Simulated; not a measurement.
Records of electronic-structure calculations.

## SrZnCu in the AlB2 type: electron–phonon coupling and resistivity

The structure is hexagonal, space group P-6m2 (No. 187). Conventional cell: a = 4.430 Å, b = 4.430 Å, c = 4.250 Å, α = 90.00°, β = 90.00°, γ = 120.00°. Nearest to Sr lie 6 Cu at 3.33 Å and 6 Zn at 3.33 Å. Nearest to Zn lie 3 Cu at 2.56 Å and 6 Sr at 3.33 Å. Cu has 3 Zn at 2.56 Å and 6 Sr at 3.33 Å nearest. Farther neighbours are not listed.

```xyz
3
Lattice="4.4304 0.0000 0.0000 -2.2152 3.8369 0.0000 0.0000 0.0000 4.2496" Properties=species:S:1:pos:R:3 pbc="T T T"
Sr    0.0000    0.0000    0.0000
Zn    0.0000    2.5579    2.1248
Cu    2.2152    1.2790    2.1248
```

| Property | Result |
| --- | --- |
| method | DFT PBE, scalar-relativistic, plane waves, PAW; PAW set soft_1 |
| program | unnamed code |
| settings of one run | cutoff 420 eV, 6×6×6 k-mesh, Methfessel-Paxton occupations, smearing width 0.2 eV, 12×12×12 scattering mesh, 3×3×2 q-mesh, PAW set soft 1 |
| cost | 8 runs, 24 min in all on 4 threads of Intel Xeon at 2.60GHz (Ice Lake), shared host (the runs of this entry) |
| notes | The structure was built from a prototype and need not be the compound’s stable phase. The program’s warnings: eigensolver not converged. The resistivity is not converged: the component that moves most changes by 36 % between the two finest meshes at 300 K. The structure is a hand-built model. In the run quoted no mode is imaginary at the wavevectors of the 3×3×2 mesh; wavevectors off that mesh are interpolated. Only scattering by harmonic phonons counts; impurities, grain boundaries and thermal expansion are left out. The structure was built by hand as an ordered model, and its stability against other phases was not tested. |
| run | PBE, q 3×3×2, k 6×6×6, scattering 12×12×12 (scattering mesh 12×12×12) |
| coupling constant λ | 0.305 |
| log mean phonon energy ħω_log | 10.5 meV |
| states at the Fermi level | 0.757 states/eV/spin/cell |
| resistivity at 300 K | 10.6, 10.6, 18.6 μΩ cm (xx, yy, zz) |
| Drude plasma energy | 5.80, 5.80, 4.42 eV (xx, yy, zz) |
| resistivity times mean free path | 11.9, 11.9, 19.3 × 10⁻¹⁶ Ω m² (xx, yy, zz) |
| change between its two finest scattering meshes | λ 7 %, resistivity at 300 K 36 % |
| time of that run | 11 min |

On the last rung that gave a resistivity at the base settings (q 3×3×2, k 6×6×6, scattering 12×12×12), SrZnCu in the AlB2 type has λ = 0.31 and a phonon-limited resistivity of 13.2 μΩ cm at 300 K.

[Logs are printed without paths, hosts, clocks, repeated set-up lines and the standing remarks that a program may print on its own settings, such as how far it seeks lower states.]

[Hosts, paths, dates, database ids (printed as entryN), source tags and the programs' standing remarks are cut or masked in the printed files.]
